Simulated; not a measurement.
# Scatterers in a linear Ag chain, part 5 of 5

Which defect blocks the current most, and in which spin?

DFT LDA, plane waves, PAW; relaxation of a chain's period (the session's first sound run).

So far, transmission at the energy nearest the Fermi level, one spin: step 4 (the open system, 12 atoms, defect one atom moved sideways …) 0.999; step 7 (14 atoms, defect SS set into the chain) 0.466; step 10 (linear Ag chain, one Ag replaced by S, defect one Ag replaced …) 0.449.

**12. A repeat with changed settings**

This step: DFT LDA, plane waves, PAW; transmission of a junction in a chain; changed: output.transmission.reduced_basis = false, output.transmission.temperature = 150.0.

System of this step: linear Ag chain, one atom moved sideways, not relaxed. The cell holds 12 atoms: 12 Ag. Cell: a = 7.500 Å, b = 7.500 Å, c = 30.528 Å, α = 90.0°, β = 90.0°, γ = 90.0°. Regions: held atoms, 8 atoms (8 Ag); free atoms, 4 atoms (4 Ag). Vacuum lies along a and b. The structure's axis is c.

The atoms of the transmission run (one atom moved sideways, not relaxed) are kept and the input is varied, to see whether the result depends on it. The ELF is not written this time.

Contents of input.yaml:

```yaml
crystal:
  lattice:
    - [7.5, 0.0, 0.0]
    - [0.0, 7.5, 0.0]
    - [0.0, 0.0, 30.5284161281]
  atoms:
    - { symbol: Ag, position: [0.5, 0.5, 0.0] }
    - { symbol: Ag, position: [0.5, 0.5, 0.083333333] }
    - { symbol: Ag, position: [0.5, 0.5, 0.166666667] }
    - { symbol: Ag, position: [0.5, 0.5, 0.25] }
    - { symbol: Ag, position: [0.5, 0.5, 0.333333333] }
    - { symbol: Ag, position: [0.5, 0.5, 0.416666667] }
    - { symbol: Ag, position: [0.606666667, 0.5, 0.5] }
    - { symbol: Ag, position: [0.5, 0.5, 0.583333333] }
    - { symbol: Ag, position: [0.5, 0.5, 0.666666667] }
    - { symbol: Ag, position: [0.5, 0.5, 0.75] }
    - { symbol: Ag, position: [0.5, 0.5, 0.833333333] }
    - { symbol: Ag, position: [0.5, 0.5, 0.916666667] }
kpoints:
  mp_grid: { grid: [1, 1, 4] }
scf:
  occupations: { method: fermi_dirac, width: 0.05 }
hamiltonian:
  xc: lda
output:
  transmission:
    e_range: [-2, 2]
    de: 0.035
    kmesh: [1, 1]
    reduced_basis: false
    leads: [[11, 0]]
    temperature: 150.0
  dos: { projected: true, e_range: [-4, 3] }
  write_potential: true
  write_density: true
  volumetric_format: npy
```

Started as:

```sh
> dft run input.yaml --threads 4 --pin off --max-ram 8192MiB --backend cpu --events-out ev --progress --plain --runs-dir out
```

Numbers of over 12 decimals in the logs are rounded to 6 here.

What it wrote:

```text
[...]
Crystal: 12 atoms, lattice volume = 1717.223 Å³
Basis set: ecut = 420 eV, 33703 PW (Γ)
Bands: 137, of which v1, the nominal top of the filled ones, is band 114 counted from 1 (113 counted from 0)
Symmetry: 4 space group operations
[...]
k-points: 3 of 4
[...]
SCF iter   1: F=—  HF=-89473.568246 eV  |F-HF|=—  |Δ(HF+E_count)|=         —  Δρ=2.61e-3  dr2=1.11e-1  ethr=1.77e-3  ⟨swp⟩=7.0  Hψ=1688  notcnv=0  defer=11
[...]
SCF iter   8: F=-89473.582134 eV  HF=-89473.582134 eV  |F-HF|=4.00e-9  |Δ(HF+E_count)|=   7.61e-8  Δρ=6.02e-7  dr2=6.01e-9  ethr=4.39e-11  ⟨swp⟩=15.3  Hψ=1649  notcnv=0
SCF 1 converged in 8 iterations: F = -89473.582134 eV  dr2 = 6.01e-9
[...]
transmission: 4 of 39 steps passed
transmission: 12 of 39 steps passed
[...]
transmission: 39 of 39 steps passed
SCF converged after 8 iterations
Free energy (F): -89473.582134 eV
[...]
Internal energy: -89473.541274 eV  (E = F + TS)
E sigma→0 (E₀):  -89473.561704 eV
Entropy (-TS):   -0.040860 eV (-3.405 meV/atom)
Fermi energy:    -2.913086 eV
[...]
--- Band table (eV) ---
  k-point 0: bands = [... 110 lower, -3.9765, -3.6098, -3.6070, -2.9195, -2.9092, -1.7874, -1.7243, -0.2175, ... 19 higher]
  k-point 1: bands = [... 110 lower, -3.9099, -3.7268, -3.4702, -3.1256, -2.6736, -2.0952, -1.3865, -0.5724, ... 19 higher]
  k-point 2: bands = [... 110 lower, -3.8276, -3.8261, -3.3127, -3.3074, -2.4171, -2.3842, -1.0380, -0.9389, ... 19 higher]
--- Transmission ---
  basis      : 497 plane waves across, 39 finite elements along
  points     : 1, standing for a mesh of 1 x 1
[...]
channels       : 1.000000e0 a spin
    conductance    : none, the energies end too early or step too widely for 150 K: set another output.transmission.e_range or a lower de, or, where they end at an eighth of basis.ecutwfc, a higher one
  junction   : crystal 0 to crystal 0, 0.57 to 28.56 Å
    transmission   : 9.987433e-1 a spin
[...]
```

Run time: 6.1 min. Hardware: 4 threads of Arm Neoverse V1, shared host; peak memory 3.6 GiB; 24 min of CPU time.

This step gave:

* energy at zero smearing: -89473.5617 eV
* transmission at the energy nearest the Fermi level, one spin: 0.9987
* step of the lead's Hamiltonian: 5.3 meV

Transmission, one spin against energy, zero at the Fermi level:

```csv
energy (eV),"transmission, one spin"
-2.000,1.82
-1.790,1.36
-1.615,0.0718
-1.405,0
-1.195,0
-1.090,1.000
-0.985,1.000
-0.810,1.000
-0.600,0.999
-0.390,0.999
-0.215,0.999
-0.005,0.999
0.205,0.997
0.415,0.994
0.590,0.991
0.800,0.987
1.010,0.983
1.185,0.980
1.395,0.976
1.605,0.972
1.815,0.967
```

Table of open channels of the lead, one spin by energy, zero at the Fermi level:

| energy (eV) | open channels of the lead, one spin |
| --- | --- |
| -2.000 | 3 |
| -1.790 | 3 |
| -1.615 | 1 |
| -1.405 | 0 |
| -1.195 | 0 |
| -0.985 | 1 |
| -0.810 | 1 |
| -0.600 | 1 |
| -0.390 | 1 |
| -0.215 | 1 |
| -0.005 | 1 |
| 0.205 | 1 |
| 0.415 | 1 |
| 0.590 | 1 |
| 0.800 | 1 |
| 1.010 | 1 |
| 1.185 | 1 |
| 1.395 | 1 |
| 1.605 | 1 |
| 1.815 | 1 |

It took 6.1 min against 48 s for the run it varies; the program gives no conductance for this window, step and temperature, so that result is lost.

The transmission at the energy nearest the Fermi level, one spin, channels at the energy nearest the Fermi level, one spin and step of the lead's Hamiltonian stay within 0.2 % plus 0.001 of the run it varies.

**13. What came out**

```
conductance of the perfect wire                   : 1.000 G₀
conductance, one atom moved sideways, not relaxed : 0.999 G₀
thermopower, one atom moved sideways, not relaxed : 0.0444 μV/K
conductance, SS set into the chain                : 0.463 G₀
thermopower, SS set into the chain                : 8.91 μV/K
conductance, one Ag replaced by S                 : 0.446 G₀
thermopower, one Ag replaced by S                 : -0.481 μV/K
```

What this shows: The lowest conductance comes with one Ag replaced by S (0.446 G₀) and the highest with one atom moved sideways, not relaxed (0.999 G₀). With one atom moved sideways, not relaxed, 100 % of the conductance of that run's own lead (1.000 G₀) is left, so it scatters little at the Fermi level. With SS set into the chain, 46 % of the conductance of that run's own lead (1.000 G₀) is left. With one Ag replaced by S, 45 % of the conductance of that run's own lead (1.000 G₀) is left. Transport is coherent and elastic here: the atoms are frozen, so scattering by vibrations plays no part. The free region is short: held atoms still bear up to 0.6 eV/Å after a relaxation, and in that cell it isn't centred on the defect. In 1 run the program finds the step of the lead's Hamiltonian too large, so longer leads may change the transmission. A cell with an odd number of electrons ran without spin; a level of the scatterer near the Fermi level could split if spin were allowed. The lead's cell of one atom keeps the chain straight and evenly spaced; a zigzag or dimerised form may lie lower.

[Logs are printed without paths, hosts, clocks, repeated set-up lines and the standing remarks that a program may print on its own settings, such as how far it seeks lower states.]

[Hosts, paths, dates, database ids (printed as entryN), source tags and the programs' standing remarks are cut or masked in the printed files.]
